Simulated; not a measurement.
## SrO(001) slab, 2 layers: the cell at rest

Wanted: the relaxed cell of SrO(001) slab, 2 layers.

Calculated with an electronic-structure code; DFT PBEsol, scalar-relativistic, plane waves, PAW; PAW set soft_1.

### 1. Starting point

The cell holds 4 atoms: 2 O and 2 Sr. Cell: a = 3.649 Å, b = 3.649 Å, c = 15.580 Å, α = 90.0°, β = 90.0°, γ = 90.0°. Vacuum lies along c.

### 2. A coarse first look

First a cheap look: the gap decides the mesh and the occupations, the pressure tells how far the cell has to move.

The program solves this slab on a cell height of its own, 29.0 Å, in place of the one typed.

File input.yaml:

```yaml
crystal:
  lattice:
    - [2.58, 2.58, 0.0]
    - [-2.58, 2.58, 0.0]
    - [0.0, 0.0, 15.58]
  atoms:
    - { symbol: O, position: [0.5, 0.5, 0.417202] }
    - { symbol: O, position: [0.0, 0.0, 0.582798] }
    - { symbol: Sr, position: [0.0, 0.0, 0.417202] }
    - { symbol: Sr, position: [0.5, 0.5, 0.582798] }
  periodic: [true, true, false]
kpoints:
  mp_grid: { grid: [6, 6, 1] }
hamiltonian:
  xc: pbesol
  pseudopotentials: { kind: paw, paw: { folder: soft_1 }, xc_functional: pbe }
scf:
  occupations: { method: gaussian, width: 0.1 }
output:
  forces: true
  stress: true
  eigenvalues: true
```

Started as:

```sh
$ dft run input.yaml --threads 8 --pin off --max-ram 16384MiB --backend cpu --events-out ev --progress --plain --runs-dir out
```

Numbers of over 12 decimals in the logs are rounded to 6 here.

The program printed:

```text
[...]
k-point 1: bands = [... 12 lower, -4.2568, -4.2035, -4.0799, -4.0397, -0.9092 (-0.9093°), -0.3881 (-0.3895°), 0.4797, 0.6422]
  k-point 2: bands = [... 12 lower, -4.5471, -4.5399, -4.5254, -4.4536, 0.0190 (0.0188°), 0.4251 (0.4243°), 1.5999, 1.7027]
  k-point 9: bands = [... 12 lower, -4.1818, -4.1818, -3.9465, -3.9465, 0.2419, 0.2419, 2.6452, 2.6452]
  ° read free of the cell's end (the report's vacuum.weakly_bound_levels)
[key lines of the parts left out:]
SCF converged after 10 iterations
Free energy (F): -8111.239825 eV
Fermi energy:    -2.527107 eV
P = ½ c Tr σ = -4.6284 N/m
```

Run time: 2.5 s. Hardware: 8 threads of Intel Xeon at 2.70GHz, shared host; peak memory 0.78 GiB.

A gap read on the k-mesh alone can miss the band edges.

This step gave:

```yaml
gap_on_the_k_mesh: 2.454 eV
direct_gap_on_mesh: 2.454 eV
area_per_atom: 3.328 Å²
```

The coarse mesh shows a gap of 2.45 eV.

### 3. Coarse relaxation

A rough relaxation comes first, because large forces or stress need no tight tolerances yet.

The program solves this slab on a cell height of its own, 29.0 Å, in place of the one typed.

input.yaml, as its differences from that of step 2:

```diff
@@ -22 +22,6 @@
   eigenvalues: true
+relax:
+  adjacent_minimum: "off"
+  f_tol: 0.05
+  max_steps: 80
+  cell: { stress_2d_tol: 0.02 }
```

The program printed:

```text
[...]
Crystal: 4 atoms, lattice volume = 385.538 Å³
Basis set: ecut = 420 eV, 7529 PW (Γ), exchange–correlation on 50×50×400 points (8 copies of the dense FFT grid, shifted against one another)
Bands: 20, of which v1, the nominal top of the filled ones, is band 16 counted from 1 (15 counted from 0)
Symmetry: 16 space group operations
[...]
F+E_penalty+E_count = -8111.45190422 eV   max|allowed force component| = 1.483e-3 eV/Å   (the final SCF, on the basis selected at the relaxed cell)
  cell:  # Å, volume = 362.0364 Å³
    - [2.500127, 2.500127, 0.0]
    - [-2.500127, 2.500127, 0.0]
    - [0.0, 0.0, 28.95997136]
  atoms:
    - { symbol: O, position: [0.500000, 0.500000, 0.228832] }
    - { symbol: O, position: [0, 0, 0.309152] }
    - { symbol: Sr, position: [0, 0, 0.225057] }
    - { symbol: Sr, position: [0.500000, 0.500000, 0.312927] }
[key lines of the parts left out:]
SCF converged after 7 iterations
Free energy (F): -8111.451904 eV
Fermi energy:    -2.232762 eV
P = ½ c Tr σ = -0.0111 N/m
```

Wall time 17 s (8 threads); peak memory 0.8 GiB; 88 s of CPU time.

Relaxation path:

| step | energy less that of the first step (eV) | largest force component (eV/Å) | volume (Å³) |
| --- | --- | --- | --- |
| 1 | 0.0000 | 0.6427 | 385.54 |
| 2 | -0.1615 | 0.5023 | 366.80 |
| 3 | -0.1997 | 0.4153 | 359.18 |
| 4 | -0.2156 | 0.0444 | 363.19 |
| 5 | -0.2164 | 0.0095 | 362.36 |
| 6* | -0.2120 | 0.0097 | 362.36 |
| 7 | -0.2121 | 0.0015 | 362.04 |
| 8* | -0.2121 | 0.0015 | 362.04 |

Relaxation steps marked * repeat the geometry before them on a plane-wave basis chosen anew for their cell, so energy and pressure can jump there.

The run keeps the 16 symmetry operations that it works with, so distortions that break them were not tested.

| cell as run | before | after | change |
| --- | --- | --- | --- |
| a (Å) | 3.649 | 3.536 | -3.1 % |
| b (Å) | 3.649 | 3.536 | -3.1 % |

The atoms that moved most (Å, along periodic axes as changes of fractional coordinates times the final cell, across vacuum about the mean position):

| atom | dx | dy | dz | length |
| --- | --- | --- | --- | --- |
| O1 | 0.000 | 0.000 | 0.127 | 0.127 |
| O2 | 0.000 | 0.000 | -0.127 | 0.127 |
| Sr4 | 0.000 | 0.000 | -0.018 | 0.018 |
| Sr3 | 0.000 | 0.000 | 0.018 | 0.018 |

The relaxed structure:

```xyz
4
Lattice="2.5001 2.5001 0.0000 -2.5001 2.5001 0.0000 0.0000 0.0000 28.9600" Properties=species:S:1:pos:R:3
O     0.0000    2.5001    6.6270
O     0.0000    0.0000    8.9530
Sr    0.0000    0.0000    6.5176
Sr    0.0000    2.5001    9.0624
```

Numbers from this step:

| Item | Value |
| --- | --- |
| gap on the k-mesh | 2.165 eV |
| direct gap on mesh | 2.165 eV |
| area per atom | 3.125 Å² |

The relaxation ends with a largest force component of 0.0015 eV/Å.

### 4. Relaxation

The cell and atoms are relaxed, since residual forces and stress would shift the frequencies.

File input.yaml:

```yaml
crystal:
  lattice:
    - [2.500126968, 2.500126968, 0.0]
    - [-2.500126968, 2.500126968, 0.0]
    - [0.0, 0.0, 28.95997136]
  atoms:
    - { symbol: O, position: [0.5, 0.5, 0.2288315406] }
    - { symbol: O, position: [0.0, 0.0, 0.3091524168] }
    - { symbol: Sr, position: [0.0, 0.0, 0.2250566617] }
    - { symbol: Sr, position: [0.5, 0.5, 0.3129272957] }
  periodic: [true, true, false]
kpoints:
  mp_grid: { grid: [6, 6, 1] }
hamiltonian:
  xc: pbesol
  pseudopotentials: { kind: paw, paw: { folder: soft_1 }, xc_functional: pbe }
scf:
  occupations: { method: gaussian, width: 0.02 }
output:
  forces: true
  stress: true
  eigenvalues: true
  write_density: true
  write_potential: true
  elf: true
  volumetric_format: npy
relax:
  adjacent_minimum: "off"
  f_tol: 0.005
  max_steps: 80
  cell: { stress_2d_tol: 0.02 }
```

The program printed:

```text
[...]
Crystal: 4 atoms, lattice volume = 362.036 Å³
Basis set: ecut = 420 eV, 7013 PW (Γ), exchange–correlation on 48×48×400 points (8 copies of the dense FFT grid, shifted against one another)
Bands: 20, of which v1, the nominal top of the filled ones, is band 16 counted from 1 (15 counted from 0)
[... 1 set-up line as in the run before ...]
[...]
k-points: 10 of 36
[...]
SCF iter   1: F=—  HF=-8118.028021 eV  |F-HF|=—  |Δ(HF+E_count)|=         —  Δρ=6.28e-2  dr2=2.17e1  ethr=3.10e-3  ⟨swp⟩=22.3  Hψ=2537  notcnv=0
[...]
SCF iter  12: F=-8111.451904 eV  HF=-8111.451904 eV  |F-HF|=1.64e-11  |Δ(HF+E_count)|=  1.56e-10  Δρ=1.20e-7  dr2=3.69e-11  ethr=2.53e-12  ⟨swp⟩=8.7  Hψ=1615  notcnv=0
SCF 1 converged in 12 iterations: F = -8111.451904 eV  dr2 = 3.69e-11
[...]
relax step   1: F+E_penalty+E_count = -8111.45190422 eV  Δ(F+E_penalty+E_count) = +0.000e0 eV  max|allowed force component| = 1.483e-3 eV/Å  Δτ_max = 0.0000 Å  P = -0.011 N/m  Ω = 362.036 Å³  fix = [c, alpha, beta]  reactions: c +0.000 N/m  (12 SCF iters, dr2 threshold 1.00e-7 eV, accepted)
[...]
SCF iter   9: F=-8111.451904 eV  HF=-8111.451904 eV  |F-HF|=4.64e-11  |Δ(HF+E_count)|=  2.55e-11  Δρ=1.92e-8  dr2=5.67e-13  ethr=1.00e-12  ⟨swp⟩=10.5  Hψ=1636  notcnv=0
SCF 2 converged in 9 iterations: F = -8111.451904 eV  dr2 = 5.67e-13
relax step   2: F+E_penalty+E_count = -8111.45190422 eV  Δ(F+E_penalty+E_count) = +9.459e-11 eV  max|allowed force component| = 1.483e-3 eV/Å  Δτ_max = 0.0000 Å  P = -0.011 N/m  Ω = 362.036 Å³  fix = [c, alpha, beta]  reactions: c +0.000 N/m  stress off target by 1.11e-2 N/m on what of the cell is left free  SCF on the basis re-selected at this cell (its energy is not comparable with the rows above)  (9 SCF iters)
[...]
WARN: The output density's exchange-correlation potential varies sharply where the density is thin. Do not read a vacuum level from v_tot or v_xc, or from such a field of the output density. On a cell that repeats whose density bears no net charge and no dipole along the vacuum's axis use v_es (v_loc + v_h of the components); under efield.dipole_correction with no amplitude use v_es + v_field, which holds any externa [...]
SCF converged after 9 iterations
Free energy (F): -8111.451904 eV
[...]
Internal energy: -8111.451904 eV  (E = F + TS)
E sigma→0 (E₀):  -8111.451904 eV
Fermi energy:    -2.234291 eV
[...]
--- Forces (eV/Å), atoms counted from 1 ---
  atom   1  O      0.00000000    -0.00000000    -0.00110628
  atom   2  O      0.00000000    -0.00000000     0.00110628
  atom   3  Sr     0.00000000     0.00000000    -0.00148307
  atom   4  Sr     0.00000000     0.00000000     0.00148307
  max |Σ_I F_I| component: 1.14e-28 eV/Å
--- 2D stress c σ (N/m, compression-positive) ---
       -0.011086      -0.000000       0.000000
       -0.000000      -0.011086       0.000000
        0.000000       0.000000       0.000000
  P = ½ c Tr σ = -0.0111 N/m
--- Band table (eV; the first three rows and the last of 10) ---
  k-point 0: bands = [... 12 lower, -3.4520, -3.4520, -3.3169, -3.3169, -1.1518 (-1.1520°), -0.6232 (-0.6252°), 0.2893, 0.3581]
  k-point 1: bands = [... 12 lower, -3.9161, -3.8166, -3.7481, -3.6607, -0.7872 (-0.7874°), -0.3284 (-0.3300°), 0.7064, 0.8455]
  k-point 2: bands = [... 12 lower, -4.2868, -4.2689, -4.2617, -4.1325, 0.1578 (0.1576°), 0.5467 (0.5458°), 1.6998, 1.8026]
  k-point 9: bands = [... 12 lower, -3.7839, -3.7839, -3.3926, -3.3926, 0.9259, 0.9259, 2.9960, 2.9960]
  ° read free of the cell's end (the report's vacuum.weakly_bound_levels)
--- Relaxed structure (1 steps of the walk, 1 accepted, 1 SCFs on fresh bases) ---
[...]
cell:  # Å, volume = 362.0364 Å³
    - [2.500126968, 2.500126968, 0.0]
    - [-2.500126968, 2.500126968, 0.0]
    - [0.0, 0.0, 28.95997136]
  atoms:
    - { symbol: O, position: [0.500000, 0.500000, 0.228832] }
    - { symbol: O, position: [0.0, 0.0, 0.309152] }
    - { symbol: Sr, position: [0.0, 0.0, 0.225057] }
    - { symbol: Sr, position: [0.500000, 0.500000, 0.312927] }
```

The job ended after 5.3 s (8 threads; peak memory 0.78 GiB; 28 s of CPU time).

Little changed from the start: no atom moved by 0.005 Å and no cell edge by 0.1 %.

ELF in the ac plane at fractional y = 0.000, with atoms of O and Sr within 0.2 Å of it. It is the smooth field of the valence electrons, not physical close to the nuclei.

Ten even steps from '_' (0.00) to '@' (0.83), each cell a mean:
```
____________________________
____________________________
____________________________
____________________________
____________________________
____________________________
____________________________
____________________________
____________________________
____________________________
____________________________
____________________________
____________________________
____________________________
::::....______________....::
##****++--..______..--++****
##%%@@@@**::____..--##@@@@%%
****++--..__________::==++**
==**@@@@++..______..##@@@@**
****++--..__________..==++**
____________________________
____________________________
____________________________
____________________________
```
Columns run along a (3.5 Å), rows up along c (29.0 Å). Atoms in or near the plane, at fractional coordinates: O at (0.00, 0.31), Sr at (0.00, 0.23).

Electrostatic potential energy in the ac plane at fractional y = 0.000, with atoms of O and Sr within 0.2 Å of it. With pseudopotentials it is smooth inside the atoms' cores, unlike the true potential.

Values in eV, 24 rows by 14 columns, each cell a mean:
```
  0   0   0   0   0   0   0   0   0   0   0   0   0   0
  0   0   0   0   0   0   0   0   0   0   0   0   0   0
  0   0   0   0   0   0   0   0   0   0   0   0   0   0
  0   0   0   0   0   0   0   0   0   0   0   0   0   0
  0   0   0   0   0   0   0   0   0   0   0   0   0   0
  0   0   0   0   0   0   0   0   0   0   0   0   0   0
  0   0   0   0   0   0   0   0   0   0   0   0   0   0
  0   0   0   0   0   0   0   0   0   0   0   0   0   0
  0   0   0   0   0   0   0   0   0   0   0   0   0   0
  0   0   0   0   0   0   0   0   0   0   0   0   0   0
  0   0   0   0   0   0   0   0   0   0   0   0   0   0
  0   0   0   0   0   0   0   0   0   0   0   0   0   0
  0   0   0   0   0   0   0   0   0   0   0   0   0   0
  0   0   0   0   0   0   0   0   0   0   0   0   0   0
  1   1   1   0   0   0   0   0   0   0   0   0   1   1
 -1   0   1   1   1   0   0  -1   0   0   1   1   1  -1
-26 -25 -18  -2   1   0   0  -1   0   1   1  -5 -20 -26
-11  -9  -6  -3  -1  -1   0   0   0  -1  -2  -4  -7 -10
-27 -27 -27 -22 -10  -5  -2  -1  -2  -5 -12 -24 -27 -27
-12 -11  -9  -6  -3  -2  -1  -1  -1  -2  -4  -6 -10 -11
 -1  -1  -1  -1   0   0   0   0   0   0   0  -1  -1  -1
  0   0   0   0   0   0   0   0   0   0   0   0   0   0
  0   0   0   0   0   0   0   0   0   0   0   0   0   0
  0   0   0   0   0   0   0   0   0   0   0   0   0   0
```
Columns run along a (3.5 Å; values clipped at the 3rd and 97th percentile), rows up along c (29.0 Å). Atoms in or near the plane, at fractional coordinates: O at (0.00, 0.31), Sr at (0.00, 0.23).

Valence density in the ac plane at fractional y = 0.000, with atoms of O and Sr within 0.2 Å of it. It is the smooth field of the valence electrons, not physical close to the nuclei.

Ten steps, logarithmic in the rise over the least value, from '0' (0.0 e/Å³) to '9' (5.4 e/Å³), each cell a mean:
```
00000000000000
00000000000000
00000000000000
00000000000000
00000000000000
00000000000000
00000000000000
00000000000000
00000000000000
00000000000000
00000000000000
00000000000000
00000000000000
00000000000000
00000000000000
43321100011234
99753211124689
65432111112355
88864211125788
55421000011345
00000000000000
00000000000000
00000000000000
00000000000000
```
Columns run along a (3.5 Å), rows up along c (29.0 Å). Atoms in or near the plane, at fractional coordinates: O at (0.00, 0.31), Sr at (0.00, 0.23).

### 5. Relaxing to small forces for the phonons

Phonons need a cell at rest on their own settings, so the relaxation is repeated with tight tolerances on forces and stress on the k mesh and occupations of the first response run.

input.yaml, as its differences from that of step 4:

```diff
@@ -12,3 +12,3 @@
 kpoints:
-  mp_grid: { grid: [6, 6, 1] }
+  mp_grid: { grid: [8, 8, 1] }
 hamiltonian:
@@ -17,3 +17,3 @@
 scf:
-  occupations: { method: gaussian, width: 0.02 }
+  occupations: { method: fixed }
 output:
@@ -28,4 +28,4 @@
   adjacent_minimum: "off"
-  f_tol: 0.005
-  max_steps: 80
-  cell: { stress_2d_tol: 0.02 }
+  f_tol: 0.001
+  max_steps: 60
+  cell: { stress_2d_tol: 0.002 }
```

The program printed:

```text
[...]
Crystal: 4 atoms, lattice volume = 362.036 Å³
Basis set: ecut = 420 eV, 7013 PW (Γ), exchange–correlation on 48×48×400 points (8 copies of the dense FFT grid, shifted against one another)
Bands: 20, of which v1, the nominal top of the filled ones, is band 16 counted from 1 (15 counted from 0)
[... 1 set-up line as in the run before ...]
[...]
k-points: 15 of 64
[...]
--- Relaxed structure (4 steps of the walk, 4 accepted, 1 SCFs on fresh bases) ---
[...]
cell:  # Å, volume = 361.9705 Å³
    - [2.499899, 2.499899, 0.0]
    - [-2.499899, 2.499899, 0.0]
    - [0.0, 0.0, 28.95997136]
  atoms:
    - { symbol: O, position: [0.500000, 0.500000, 0.228821] }
    - { symbol: O, position: [0, 0, 0.309163] }
    - { symbol: Sr, position: [0, 0, 0.225048] }
    - { symbol: Sr, position: [0.500000, 0.500000, 0.312936] }
[key lines of the parts left out:]
SCF converged after 8 iterations
Free energy (F): -8111.452102 eV
Fermi energy:    -3.316452 eV
P = ½ c Tr σ = -0.0006 N/m
```

The job ended after 11 s (8 threads; peak memory 0.85 GiB).

Little changed from the start: no atom moved by 0.005 Å and no cell edge by 0.1 %.

This step gave:

```
gap on the k-mesh  : 2.164 eV
direct gap on mesh : 2.164 eV
```

Valence density in the ac plane at fractional y = 0.000, with atoms of O and Sr within 0.2 Å of it. It is the smooth field of the valence electrons, not physical close to the nuclei.

Ten steps, logarithmic in the rise over the least value, from '0' (0.0 e/Å³) to '9' (5.4 e/Å³), each cell a mean:
```
00000000000000
00000000000000
00000000000000
00000000000000
00000000000000
00000000000000
00000000000000
00000000000000
00000000000000
00000000000000
00000000000000
00000000000000
00000000000000
00000000000000
00000000000000
43321100011234
99753211124689
65432111112355
88864211125788
55421000011345
00000000000000
00000000000000
00000000000000
00000000000000
```
Columns run along a (3.5 Å), rows up along c (29.0 Å). Atoms in or near the plane, at fractional coordinates: O at (0.00, 0.31), Sr at (0.00, 0.23).

ELF in the ac plane at fractional y = 0.000, with atoms of O and Sr within 0.2 Å of it. It is the smooth field of the valence electrons, not physical close to the nuclei.

Ten even steps from '_' (0.00) to '@' (0.83), each cell a mean:
```
____________________________
____________________________
____________________________
____________________________
____________________________
____________________________
____________________________
____________________________
____________________________
____________________________
____________________________
____________________________
____________________________
____________________________
::::....______________....::
##****++--..______..--++****
##%%@@@@**::____..--##@@@@%%
****++--..__________::==++**
==**@@@@++..______..##@@@@**
****++--..__________..==++**
____________________________
____________________________
____________________________
____________________________
```
Columns run along a (3.5 Å), rows up along c (29.0 Å). Atoms in or near the plane, at fractional coordinates: O at (0.00, 0.31), Sr at (0.00, 0.23).

Electrostatic potential energy in the ac plane at fractional y = 0.000, with atoms of O and Sr within 0.2 Å of it. With pseudopotentials it is smooth inside the atoms' cores, unlike the true potential.

Ten even steps from '0' (-27 eV) to '9' (1 eV), each cell a mean:
```
99999999999999
99999999999999
99999999999999
99999999999999
99999999999999
99999999999999
99999999999999
99999999999999
99999999999999
99999999999999
99999999999999
99999999999999
99999999999999
99999999999999
99999999999999
99999999999999
00399999999720
56789999998876
00016889875100
55678999988765
99999999999999
99999999999999
99999999999999
99999999999999
```
Columns run along a (3.5 Å; values clipped at the 3rd and 97th percentile), rows up along c (29.0 Å). Atoms in or near the plane, at fractional coordinates: O at (0.00, 0.31), Sr at (0.00, 0.23).

The largest force component left is 0.017 meV/Å, within the tolerances set.

### 6. What came out

```json
{
 "space group after relaxation (within 0.01 Å)": "P4/nmm",
 "lattice constant a": "3.535 Å",
 "lattice constant b": "3.535 Å",
 "area per atom": "3.12 Å²",
 "gap on the k-mesh": "2.16 eV"
}
```

In words: The largest force component left is 0.017 meV/Å, within the tolerances set. The relaxation keeps the symmetry of its start, so it says nothing on stability against lower symmetry. The PAW files were made for PBE and serve the other functionals too. The starting cell was built on a prototype and not taken from a measurement.

[Logs are printed without paths, hosts, clocks, repeated set-up lines and the standing remarks that a program may print on its own settings, such as how far it seeks lower states.]

[Hosts, paths, dates, database ids (printed as entryN), source tags and the programs' standing remarks are cut or masked in the printed files.]
